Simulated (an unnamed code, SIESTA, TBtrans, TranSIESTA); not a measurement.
## Green-function transport: 3 layers of V in Fe(110), on the host's in-plane sites

Aim: how much does the transmission of 3 layers of V in Fe(110), on the host's in-plane sites hang on the level of theory? The current runs along the third cell vector; the first and last atoms are layers of the leads.

Method: PBE, numerical atomic orbitals (DZP), PseudoDojo norm-conserving files converted to PSML; other levels are named step by step, in the first sound run; inputs show where later runs differ, in SIESTA 5.4.2, TranSIESTA 5.4.2, TBtrans 5.4.2 and the unnamed code.

This is a report of a sequence of runs, with most program output left out.

## 1. Set-up

The cell holds 16 atoms: 13 Fe and 3 V. Cell: a = 2.830 Å, b = 2.451 Å, c = 33.095 Å, α = 90.0°, β = 90.0°, γ = 54.7°. Regions: left electrode layer, 4 atoms (4 Fe); scattering region, 8 atoms (5 Fe and 3 V); right electrode layer, 4 atoms (4 Fe). The structure's axis is c.

Structure file:

```xyz
16
Lattice="2.8300 0.0000 0.0000 1.4150 2.0011 0.0000 0.0000 0.0000 33.0947" Properties=species:S:1:pos:R:3 pbc="T T T"
Fe    0.0000    0.0000    1.0006
Fe    1.4150    0.0000    3.0017
Fe    0.0000    0.0000    5.0028
Fe    1.4150    0.0000    7.0039
Fe    0.0000    0.0000    9.0050
Fe    1.4150    0.0000   11.0061
V     0.0000    0.0000   13.1867
V     1.4150    0.0000   15.5468
V     0.0000    0.0000   17.9069
Fe    1.4150    0.0000   20.0875
Fe    0.0000    0.0000   22.0886
Fe    1.4150    0.0000   24.0897
Fe    0.0000    0.0000   26.0908
Fe    1.4150    0.0000   28.0919
Fe    0.0000    0.0000   30.0930
Fe    1.4150    0.0000   32.0941
```

## 2. One principal layer of the lead

The half-infinite leads enter through self-energies, which come from the Hamiltonian of one bulk principal layer. This run also gives the lead's Fermi level, to which the junction is matched.

ELEC.fdf reads:

```
SystemLabel ELEC
NumberOfAtoms 4
NumberOfSpecies 2
%block ChemicalSpeciesLabel
  1 26 Fe
  2 23 V
%endblock ChemicalSpeciesLabel
LatticeConstant 1.0 Ang
%block LatticeVectors
  2.830000 0.000000 0.000000
  1.415000 2.001112 0.000000
  0.000000 0.000000 8.004449
%endblock LatticeVectors
AtomicCoordinatesFormat Ang
%block AtomicCoordinatesAndAtomicSpecies
  0.000000 0.000000 1.000556 1
  1.415000 0.000000 3.001668 1
  0.000000 0.000000 5.002780 1
  1.415000 0.000000 7.003893 1
%endblock AtomicCoordinatesAndAtomicSpecies
%block DM.InitSpin
  1 2.50
  2 2.50
  3 2.50
  4 2.50
%endblock DM.InitSpin
XC.Functional GGA
XC.Authors PBE
PAO.BasisSize DZP
PAO.EnergyShift 0.01 Ry
PAO.SplitNorm 0.15
Mesh.Cutoff 300 Ry
ElectronicTemperature 300 K
Spin polarized
MaxSCFIterations 200
SCF.MustConverge true
SCF.DM.Tolerance 0.0001
SCF.H.Tolerance 0.001 eV
SCF.Mixer.Method Pulay
SCF.Mixer.Weight 0.05
SCF.Mixer.History 10
WriteMullikenPop 1
%block kgrid.MonkhorstPack
  10 0 0 0.0
  0 10 0 0.0
  0 0 12 0.0
%endblock kgrid.MonkhorstPack
Diag.ParallelOverK true
TS.HS.Save true
TS.DE.Save true
```

Started as:

```console
OMP_NUM_THREADS=1 mpirun -n 8 siesta ELEC.fdf > dzp.lead.out
```

This step gave:

- free energy: -13638.6623 eV
- Fermi energy: -4.731 eV
- orbitals: 76
- largest coupling past the next principal layer: 0 eV

SIESTA lists orbital radii in bohr. The longest on the lead's atoms, 6.58 bohr, is 3.48 Å, so two such orbitals overlap up to 6.96 Å; the nearest atoms of layers two apart are 10.11 Å apart. The projectors of the pseudopotentials let the Hamiltonian reach a little farther than the overlap.

A principal layer may touch only the next one. The stored Hamiltonian has no element past the next layer.

## 3. The junction at zero bias, case PBE, DZP

This step: PBE, numerical atomic orbitals (DZP), PseudoDojo norm-conserving files converted to PSML; open system by non-equilibrium Green functions (TranSIESTA 5.4.2).

The scattering region is made self-consistent with the leads attached; the density comes from a contour in the complex plane, and the charge is free to flow in or out.

DEV.fdf reads:

```
SystemLabel DEV
NumberOfAtoms 16
NumberOfSpecies 2
%block ChemicalSpeciesLabel
  1 26 Fe
  2 23 V
%endblock ChemicalSpeciesLabel
LatticeConstant 1.0 Ang
%block LatticeVectors
  2.830000 0.000000 0.000000
  1.415000 2.001112 0.000000
  0.000000 0.000000 33.094682
%endblock LatticeVectors
AtomicCoordinatesFormat Ang
%block AtomicCoordinatesAndAtomicSpecies
  0.000000 0.000000 1.000556 1
  1.415000 0.000000 3.001668 1
  0.000000 0.000000 5.002780 1
  1.415000 0.000000 7.003893 1
  0.000000 0.000000 9.005005 1
  1.415000 0.000000 11.006117 1
  0.000000 0.000000 13.186710 2
  1.415000 0.000000 15.546785 2
  0.000000 0.000000 17.906859 2
  1.415000 0.000000 20.087452 1
  0.000000 0.000000 22.088565 1
  1.415000 0.000000 24.089677 1
  0.000000 0.000000 26.090789 1
  1.415000 0.000000 28.091901 1
  0.000000 0.000000 30.093013 1
  1.415000 0.000000 32.094126 1
%endblock AtomicCoordinatesAndAtomicSpecies
%block DM.InitSpin
  1 2.50
  2 2.50
  3 2.50
  4 2.50
  5 2.50
  6 2.50
  10 2.50
  11 2.50
  12 2.50
  13 2.50
  14 2.50
  15 2.50
  16 2.50
%endblock DM.InitSpin
XC.Functional GGA
XC.Authors PBE
PAO.BasisSize DZP
PAO.EnergyShift 0.01 Ry
PAO.SplitNorm 0.15
Mesh.Cutoff 300 Ry
ElectronicTemperature 300 K
Spin polarized
MaxSCFIterations 200
SCF.MustConverge true
SCF.DM.Tolerance 0.002
SCF.H.Tolerance 0.03 eV
TS.SCF.DM.Tolerance 0.0001
TS.SCF.H.Tolerance 2.205e-04 Ry
SCF.Mixer.Method Pulay
SCF.Mixer.Weight 0.05
SCF.Mixer.History 10
WriteMullikenPop 1
%block kgrid.MonkhorstPack
  10 0 0 0.0
  0 10 0 0.0
  0 0 2 0.0
%endblock kgrid.MonkhorstPack
%block TS.Elecs
  Left
  Right
%endblock TS.Elecs
%block TS.Elec.Left
  HS ELEC.TSHS
  DM-init bulk
  chemical-potential Left
  semi-inf-direction -A3
  electrode-position 1
  bulk true
  Eta 0.0001 eV
  Out-of-core true
  tbt.Out-of-core false
%endblock TS.Elec.Left
%block TS.Elec.Right
  HS ELEC.TSHS
  DM-init bulk
  chemical-potential Right
  semi-inf-direction +A3
  electrode-position end -1
  bulk true
  Eta 0.0001 eV
  Out-of-core true
  tbt.Out-of-core false
%endblock TS.Elec.Right
%block TS.ChemPots
  Left
  Right
%endblock TS.ChemPots
%block TS.ChemPot.Left
  mu V/2
  contour.eq
    begin
      C-Left
      T-Left
    end
%endblock TS.ChemPot.Left
%block TS.Contour.C-Left
  part circle
  from -110.0 eV + V/2 to -10 kT + V/2
  points 40
  method g-legendre
%endblock TS.Contour.C-Left
%block TS.Contour.T-Left
  part tail
  from prev to inf
  points 10
  method g-fermi
%endblock TS.Contour.T-Left
%block TS.ChemPot.Right
  mu -V/2
  contour.eq
    begin
      C-Right
      T-Right
    end
%endblock TS.ChemPot.Right
%block TS.Contour.C-Right
  part circle
  from -110.0 eV - V/2 to -10 kT - V/2
  points 40
  method g-legendre
%endblock TS.Contour.C-Right
%block TS.Contour.T-Right
  part tail
  from prev to inf
  points 10
  method g-fermi
%endblock TS.Contour.T-Right
TS.Elecs.Neglect.Principal true
TS.Contours.Eq.Pole 2.5 eV
%block TS.Contours.nEq
  neq
%endblock TS.Contours.nEq
%block TS.Contour.nEq.neq
  part line
  from -|V|/2 - 5 kT to |V|/2 + 5 kT
  delta 0.02 eV
  method mid-rule
%endblock TS.Contour.nEq.neq
Diag.ParallelOverK true
SaveElectrostaticPotential true
DM.UseSaveDM true
SolutionMethod transiesta
TS.Voltage 0 eV
TS.SCF.dQ.Converge false
TS.Contours.nEq.Eta 0.005 eV
```

Started as:

```console
OMP_NUM_THREADS=1 mpirun -n 8 siesta DEV.fdf > dzp.scf0.out
```

Numbers from this step:

- orbitals: 304
- excess charge of the open region: -1.07e-4 e

Mulliken moment by atom:

```tsv
atom	Mulliken moment (μB)
Fe1	2.18
Fe2	2.18
Fe3	2.18
Fe4	2.18
Fe5	2.27
Fe6	2.08
V7	-0.44
V8	-0.15
V9	-0.44
Fe10	2.08
Fe11	2.26
Fe12	2.21
Fe13	2.18
Fe14	2.18
Fe15	2.18
Fe16	2.18
```

The open region is not held to a fixed charge; it ends 1.1e-4 electron under neutrality, which is small.

## 4. Transmission at zero bias, case PBE, DZP

This step: PBE, numerical atomic orbitals (DZP), PseudoDojo norm-conserving files converted to PSML; open system by non-equilibrium Green functions (TBtrans 5.4.2).

With the Hamiltonian fixed, the transmission follows on an energy grid along the real axis; no further self-consistency is needed.

TBT.fdf reads:

```
TS.Voltage 0 eV
%block TBT.k
  18 0 0 0.0
  0 20 0 0.0
  0 0 1 0.0
%endblock TBT.k
%block TBT.Contour.line
  from -1.02 eV to 1.02 eV
  delta 0.04 eV
  method mid-rule
%endblock TBT.Contour.line
TBT.T.Bulk true
TBT.DOS.Gf true
TBT.T.Eig 0
TBT.Elecs.Eta 0.0001 eV
%include DEV.fdf
```

Started as:

```console
OMP_NUM_THREADS=1 mpirun -n 8 tbtrans TBT.fdf > dzp.tbt0.out
```

This step gave:

```
transmission of spin up   : 0.3594
transmission of spin down : 0.2751
open channels, spin up    : 1.387
open channels, spin down  : 0.4996
conductance               : 0.3200 G₀
conductance per area      : 4.38e14 S/m²
```

Each spin. Transmission against energy, zero at the Fermi level:

```tsv
energy (eV)	up	down
-1.000	0.338	0.724
-0.960	0.355	0.761
-0.920	0.380	0.790
-0.880	0.334	0.807
-0.840	0.342	0.850
-0.800	0.373	0.856
-0.720	0.435	0.804
-0.680	0.493	0.770
-0.640	0.519	0.716
-0.560	0.562	0.640
-0.520	0.554	0.628
-0.480	0.567	0.593
-0.440	0.559	0.548
-0.400	0.560	0.503
-0.360	0.525	0.458
-0.280	0.433	0.367
-0.240	0.431	0.349
-0.200	0.439	0.341
-0.120	0.435	0.304
-0.080	0.400	0.278
-0.040	0.376	0.272
0.000	0.359	0.275
0.040	0.351	0.287
0.080	0.309	0.288
0.120	0.290	0.293
0.200	0.250	0.301
0.240	0.223	0.273
0.280	0.210	0.264
0.360	0.209	0.297
0.400	0.195	0.303
0.440	0.175	0.296
0.520	0.182	0.312
0.560	0.182	0.322
0.640	0.223	0.347
0.680	0.236	0.363
0.720	0.246	0.360
0.800	0.233	0.353
0.840	0.228	0.374
0.880	0.226	0.390
0.960	0.243	0.451
1.000	0.246	0.460
```

At the mean Fermi level; k in fractions of b1, b2. Transmission by k, spin up, the first 40 of 182 rows:

```tsv
k1	k2	weight	t
-0.4444	-6.88e-18	0.005556	0.5834
-0.3889	3.79e-17	0.005556	0.4099
-0.3333	1.20e-17	0.005556	0.8901
-0.2778	3.82e-17	0.005556	0.4796
-0.2222	-3.44e-18	0.005556	0.05409
-0.1667	6.01e-18	0.005556	0.2443
-0.1111	-1.72e-18	0.005556	0.163
-0.05556	-8.60e-19	0.005556	0.02786
0	0	0.002778	0.3162
0.5	-1.71e-17	0.002778	0.8308
-0.4444	0.05	0.005556	0.7762
-0.3889	0.05	0.005556	0.9941
-0.3333	0.05	0.005556	0.9159
-0.2778	0.05	0.005556	0.8268
-0.2222	0.05	0.005556	0.003126
-0.1667	0.05	0.005556	0.5342
-0.1111	0.05	0.005556	0.2142
-0.05556	0.05	0.005556	0.3397
0	0.05	0.005556	0.08806
0.05556	0.05	0.005556	0.0265
0.1111	0.05	0.005556	0.001538
0.1667	0.05	0.005556	0.3452
0.2222	0.05	0.005556	0.2815
0.2778	0.05	0.005556	0.004079
0.3333	0.05	0.005556	0.7102
0.3889	0.05	0.005556	0.9999
0.4444	0.05	0.005556	1.91e-5
0.5	0.05	0.005556	0.7671
-0.4444	0.1	0.005556	0.3091
-0.3889	0.1	0.005556	0.51
-0.3333	0.1	0.005556	0.2758
-0.2778	0.1	0.005556	0.5085
-0.2222	0.1	0.005556	0.001159
-0.1667	0.1	0.005556	0.6805
-0.1111	0.1	0.005556	0.05421
-0.05556	0.1	0.005556	0.2913
0	0.1	0.005556	0.008795
0.05556	0.1	0.005556	0.03193
0.1111	0.1	0.005556	0.03469
0.1667	0.1	0.005556	0.1308
```

Mulliken DOS an atom, spin up over height of the atomic layer and energy from the Fermi level.

Values in states/eV, 22 rows by 8 columns, each cell a mean:
```
0.11 0.12 0.36 0.22 0.36 0.12 0.12 0.12
0.20 0.58 2.79 0.63 2.79 0.58 0.21 0.17
0.18 0.40 1.68 0.38 1.67 0.40 0.19 0.16
0.24 1.31 1.43 0.51 1.49 1.36 0.25 0.16
0.13 0.12 0.26 0.24 0.26 0.12 0.13 0.12
0.12 0.11 0.22 0.20 0.22 0.11 0.12 0.10
0.15 0.14 0.30 0.30 0.29 0.15 0.16 0.17
0.22 0.20 0.43 0.43 0.43 0.20 0.22 0.20
0.19 0.22 0.32 0.34 0.32 0.22 0.20 0.29
0.94 0.35 0.37 0.39 0.37 0.27 0.29 0.43
0.42 0.39 0.49 0.54 0.49 0.39 0.42 0.69
0.57 0.41 0.63 0.64 0.63 0.41 0.58 0.83
0.63 0.53 0.69 0.63 0.69 0.53 0.61 0.76
0.72 0.58 0.62 0.71 0.62 0.58 0.71 0.90
0.82 0.63 0.71 0.74 0.71 0.63 0.81 0.86
0.78 0.67 0.85 1.10 0.85 0.67 0.76 0.76
0.80 0.73 0.96 1.09 0.95 0.73 0.79 0.81
0.86 0.83 0.91 0.98 0.91 0.83 0.86 0.84
1.41 1.04 0.79 0.70 0.81 1.07 1.39 0.92
1.57 1.65 0.86 0.94 0.90 2.38 2.39 1.52
1.89 1.64 0.72 0.86 0.71 1.63 1.88 2.29
2.83 1.82 0.63 0.96 0.64 1.83 2.72 2.92
```
Columns: height of the atomic layer (Å) from 9.01 to 24.1 (not evenly spaced); rows upwards: energy from the Fermi level (eV) from -1 to 1.

At the mean Fermi level; k in fractions of b1, b2. Transmission by k, spin down, the first 40 of 182 rows:

```tsv
k1	k2	weight	t
-0.4444	-6.88e-18	0.005556	0.81
-0.3889	3.79e-17	0.005556	2.53e-9
-0.3333	1.20e-17	0.005556	4.88e-11
-0.2778	3.82e-17	0.005556	7.18e-13
-0.2222	-3.44e-18	0.005556	3.56e-11
-0.1667	6.01e-18	0.005556	2.28e-8
-0.1111	-1.72e-18	0.005556	0.03431
-0.05556	-8.60e-19	0.005556	0.1911
0	0	0.002778	0.3757
0.5	-1.71e-17	0.002778	0.9204
-0.4444	0.05	0.005556	0.878
-0.3889	0.05	0.005556	9.09e-8
-0.3333	0.05	0.005556	2.30e-10
-0.2778	0.05	0.005556	2.09e-12
-0.2222	0.05	0.005556	2.37e-12
-0.1667	0.05	0.005556	1.81e-9
-0.1111	0.05	0.005556	1.30e-8
-0.05556	0.05	0.005556	0.01112
0	0.05	0.005556	0.1255
0.05556	0.05	0.005556	0.2169
0.1111	0.05	0.005556	0.02569
0.1667	0.05	0.005556	0.1002
0.2222	0.05	0.005556	3.05e-8
0.2778	0.05	0.005556	3.44e-11
0.3333	0.05	0.005556	8.16e-13
0.3889	0.05	0.005556	7.27e-12
0.4444	0.05	0.005556	5.73e-8
0.5	0.05	0.005556	0.7817
-0.4444	0.1	0.005556	3.07e-8
-0.3889	0.1	0.005556	2.28e-9
-0.3333	0.1	0.005556	6.77e-9
-0.2778	0.1	0.005556	1.76e-12
-0.2222	0.1	0.005556	5.24e-13
-0.1667	0.1	0.005556	4.73e-11
-0.1111	0.1	0.005556	2.00e-9
-0.05556	0.1	0.005556	3.50e-8
0	0.1	0.005556	0.01061
0.05556	0.1	0.005556	0.008731
0.1111	0.1	0.005556	0.02567
0.1667	0.1	0.005556	0.08596
```

Mulliken DOS an atom, spin down over height of the atomic layer and energy from the Fermi level.

Ten even steps from '_' (0.14 states/eV) to '@' (1.27 states/eV), each cell a mean:
```
==++::::::++====
====......==--==
::::______::..::
..::______::....
....______::....
__..______..____
__----::----____
________________
________________
________________
________________
________________
__..........__..
__..........__..
----::::::----==
++==--==--==++++
**++++++++++****
****++++==****##
%%##**++++##%%@@
@@%%**++**%%@@@@
%%%%**++**%%%%%%
%%%%##****%%@@@@
```
Columns: height of the atomic layer (Å) from 9.01 to 24.1 (not evenly spaced); rows upwards: energy from the Fermi level (eV) from -1 to 1.

Each spin. The open channels of the lead by energy, zero at the Fermi level:

```tsv
energy (eV)	up	down
-1.000	1.78	1.57
-0.920	1.98	1.63
-0.800	1.69	1.92
-0.720	1.59	1.83
-0.600	1.57	1.59
-0.520	1.55	1.42
-0.440	1.53	1.29
-0.320	1.52	1.02
-0.240	1.48	0.749
-0.160	1.42	0.677
-0.040	1.39	0.494
0.000	1.39	0.500
0.040	1.30	0.488
0.160	1.03	0.560
0.240	0.835	0.515
0.320	0.686	0.466
0.440	0.647	0.511
0.520	0.652	0.583
0.600	0.708	0.688
0.720	0.736	0.705
0.800	0.747	0.832
0.920	0.752	1.14
1.000	0.752	1.27
```

Each spin; device region. The density of states by energy, zero at the Fermi level; read off at these points; values in states/eV:

```tsv
energy (eV)	up	down
-1.000	14.7	9.05
-0.920	14.4	7.82
-0.800	9.79	8.74
-0.760	15.6	8.35
-0.720	9.71	7.96
-0.600	6.63	6.75
-0.520	6.28	6.13
-0.440	6.34	5.29
-0.320	5.77	4.09
-0.240	5.57	2.07
-0.160	5.55	1.81
-0.040	4.81	1.19
0.000	4.45	1.45
0.040	4.07	1.41
0.160	2.67	1.69
0.240	2.02	1.40
0.320	2.71	1.25
0.440	1.32	5.50
0.520	1.15	2.07
0.600	1.40	2.46
0.720	13.9	2.25
0.800	1.40	2.62
0.840	24.5	3.70
0.920	1.56	4.43
1.000	1.45	4.59
```

The conductance is 0.320 G0. By hand: With G0 = 2e²/h = 77.48 µS, G = 0.320 × 77.48 µS = 24.8 µS, a resistance of 40.3 kΩ a cell. Per area that is a resistance of 0.00228 Ω µm².

## 5. The same cell by plane waves

This step: PBE, plane waves with PAW; transmission by layers (unnamed code).

Plane waves have no basis tied to the atoms, so this run checks the orbital bases from outside. It uses PAW potentials and a periodic cell whose end atoms stand for the leads. Level: PBE, plane waves with PAW; transmission by layers.

input.yaml reads:

```yaml
crystal:
  lattice:
    - [2.83, 0.0, 0.0]
    - [1.415, 2.0011121908, 0.0]
    - [0.0, 0.0, 33.0946817128]
  atoms:
    - { symbol: Fe, position: [0.0, 0.0, 0.0302331385], spin: 2.5 }
    - { symbol: Fe, position: [0.5, 0.0, 0.0906994155], spin: 2.5 }
    - { symbol: Fe, position: [0.0, 0.0, 0.1511656924], spin: 2.5 }
    - { symbol: Fe, position: [0.5, 0.0, 0.2116319694], spin: 2.5 }
    - { symbol: Fe, position: [0.0, 0.0, 0.2720982464], spin: 2.5 }
    - { symbol: Fe, position: [0.5, 0.0, 0.3325645233], spin: 2.5 }
    - { symbol: V, position: [0.0, 0.0, 0.3984540617] }
    - { symbol: V, position: [0.5, 0.0, 0.4697668615] }
    - { symbol: V, position: [0.0, 0.0, 0.5410796613] }
    - { symbol: Fe, position: [0.5, 0.0, 0.6069691997], spin: 2.5 }
    - { symbol: Fe, position: [0.0, 0.0, 0.6674354767], spin: 2.5 }
    - { symbol: Fe, position: [0.5, 0.0, 0.7279017536], spin: 2.5 }
    - { symbol: Fe, position: [0.0, 0.0, 0.7883680306], spin: 2.5 }
    - { symbol: Fe, position: [0.5, 0.0, 0.8488343076], spin: 2.5 }
    - { symbol: Fe, position: [0.0, 0.0, 0.9093005845], spin: 2.5 }
    - { symbol: Fe, position: [0.5, 0.0, 0.9697668615], spin: 2.5 }
magnetization:
  spin_polarized: true
kpoints:
  mp_grid: { grid: [10, 10, 1] }
hamiltonian:
  xc: pbe
scf:
  occupations: { method: fermi_dirac, width: 0.05 }
output:
  transmission: { leads: [[0, 2]], e_range: [-1.0, 1.0], de: 0.04, kmesh: [18, 20] }
  write_potential: true
  write_density: true
  volumetric_format: npy
```

Started as:

```console
dft run input.yaml --threads 8 --pin off --max-ram 16384MiB --backend cpu --events-out ev --progress --plain --runs-dir out
```

It took 5.6 min on 8 threads; peak memory 2.5 GiB.

This step gave:

* free energy: -66983.7014 eV
* transmission of spin up: 0.3662
* transmission of spin down: 0.2943

Each spin. Table of transmission by energy, zero at the Fermi level:

```tsv
energy (eV)	up	down
-1.000	0.411	0.839
-0.960	0.443	0.862
-0.920	0.408	0.852
-0.800	0.417	0.781
-0.720	0.469	0.733
-0.600	0.568	0.544
-0.520	0.575	0.428
-0.480	0.582	0.369
-0.440	0.573	0.348
-0.320	0.472	0.323
-0.240	0.449	0.286
-0.160	0.456	0.274
-0.040	0.408	0.278
0.000	0.366	0.294
0.040	0.339	0.307
0.160	0.277	0.311
0.240	0.248	0.303
0.320	0.207	0.300
0.440	0.175	0.327
0.520	0.177	0.334
0.600	0.218	0.340
0.720	0.238	0.360
0.800	0.232	0.380
0.920	0.235	0.425
1.000	0.252	0.433
```

Each spin. Table of open channels of the lead by energy, zero at the Fermi level:

```tsv
energy (eV)	up	down
-1.000	1.86	1.93
-0.920	1.96	1.92
-0.880	1.96	1.88
-0.800	1.71	1.69
-0.720	1.62	1.56
-0.640	1.58	1.41
-0.600	1.62	1.31
-0.520	1.56	1.09
-0.440	1.5	0.789
-0.360	1.53	0.767
-0.320	1.53	0.739
-0.240	1.49	0.606
-0.160	1.43	0.567
-0.120	1.42	0.544
-0.040	1.36	0.567
0.000	1.42	0.578
0.040	1.37	0.578
0.120	1.21	0.561
0.160	1.10	0.578
0.240	0.925	0.572
0.320	0.753	0.622
0.360	0.714	0.678
0.440	0.658	0.728
0.520	0.653	0.722
0.600	0.708	0.85
0.640	0.714	0.972
0.720	0.736	1.15
0.800	0.747	1.29
0.880	0.758	1.39
0.920	0.747	1.43
1.000	0.758	1.53
```

At the Fermi level the transmission is 0.366 (up) and 0.294 (down).

## 6. Self-consistent junction, 0 V

This step: PBE, numerical atomic orbitals (DZP), PseudoDojo norm-conserving files converted to PSML; open system by non-equilibrium Green functions (TranSIESTA 5.4.2).

Changed here: two zetas on s and p semicore shells. A second zeta on the semicore shells lowers the energy and can shift d bands. The electrode was run again at this level first.

Changes to DEV.fdf since step 3:

```diff
@@ -65,2 +65,22 @@
 WriteMullikenPop 1
+%block PAO.Basis
+Fe 4
+  n=3 0 2
+    0.0 0.0
+  n=4 0 2 P 1
+    0.0 0.0
+  n=3 1 2
+    0.0 0.0
+  n=3 2 2
+    0.0 0.0
+V 4
+  n=3 0 2
+    0.0 0.0
+  n=4 0 2 P 1
+    0.0 0.0
+  n=3 1 2
+    0.0 0.0
+  n=3 2 2
+    0.0 0.0
+%endblock PAO.Basis
 %block kgrid.MonkhorstPack
```

Started as:

```console
OMP_NUM_THREADS=1 mpirun -n 8 siesta DEV.fdf > semicore.scf0.out
```

The cycle did not settle within its cap; gentler mixing or a higher electronic temperature are the usual first tries.

## 7. The junction at zero bias, case basis SZ

This step: PBE, numerical atomic orbitals (SZ), PseudoDojo norm-conserving files converted to PSML; open system by non-equilibrium Green functions (TranSIESTA 5.4.2).

Changed here: basis SZ. A smaller basis is cheaper as a rule and a larger one more complete; the conductance shows what that is worth. The electrode was run again at this level first.

Changes to DEV.fdf since step 6:

```diff
@@ -49,3 +49,3 @@
 XC.Authors PBE
-PAO.BasisSize DZP
+PAO.BasisSize SZ
 PAO.EnergyShift 0.01 Ry
@@ -65,22 +65,2 @@
 WriteMullikenPop 1
-%block PAO.Basis
-Fe 4
-  n=3 0 2
-    0.0 0.0
-  n=4 0 2 P 1
-    0.0 0.0
-  n=3 1 2
-    0.0 0.0
-  n=3 2 2
-    0.0 0.0
-V 4
-  n=3 0 2
-    0.0 0.0
-  n=4 0 2 P 1
-    0.0 0.0
-  n=3 1 2
-    0.0 0.0
-  n=3 2 2
-    0.0 0.0
-%endblock PAO.Basis
 %block kgrid.MonkhorstPack
```

Started as:

```console
OMP_NUM_THREADS=1 mpirun -n 8 siesta DEV.fdf > sz.scf0.out
```

Mulliken moment by atom:

```tsv
atom	Mulliken moment (μB)
Fe1	2.45
Fe2	2.45
Fe3	2.45
Fe4	2.45
Fe5	2.45
Fe6	2.35
V7	-0.18
V8	0.07
V9	-0.18
Fe10	2.35
Fe11	2.44
Fe12	2.47
Fe13	2.45
Fe14	2.45
Fe15	2.45
Fe16	2.45
```

The open region is not held to a fixed charge; it ends 3.5e-4 electron under neutrality, which is small.

(Part 1 of 2 ends here.)

[Logs are printed without paths, hosts, clocks, repeated set-up lines and the standing remarks that a program may print on its own settings, such as how far it seeks lower states.]

[Hosts, paths, dates, database ids (printed as entryN), source tags and the programs' standing remarks are cut or masked in the printed files.]
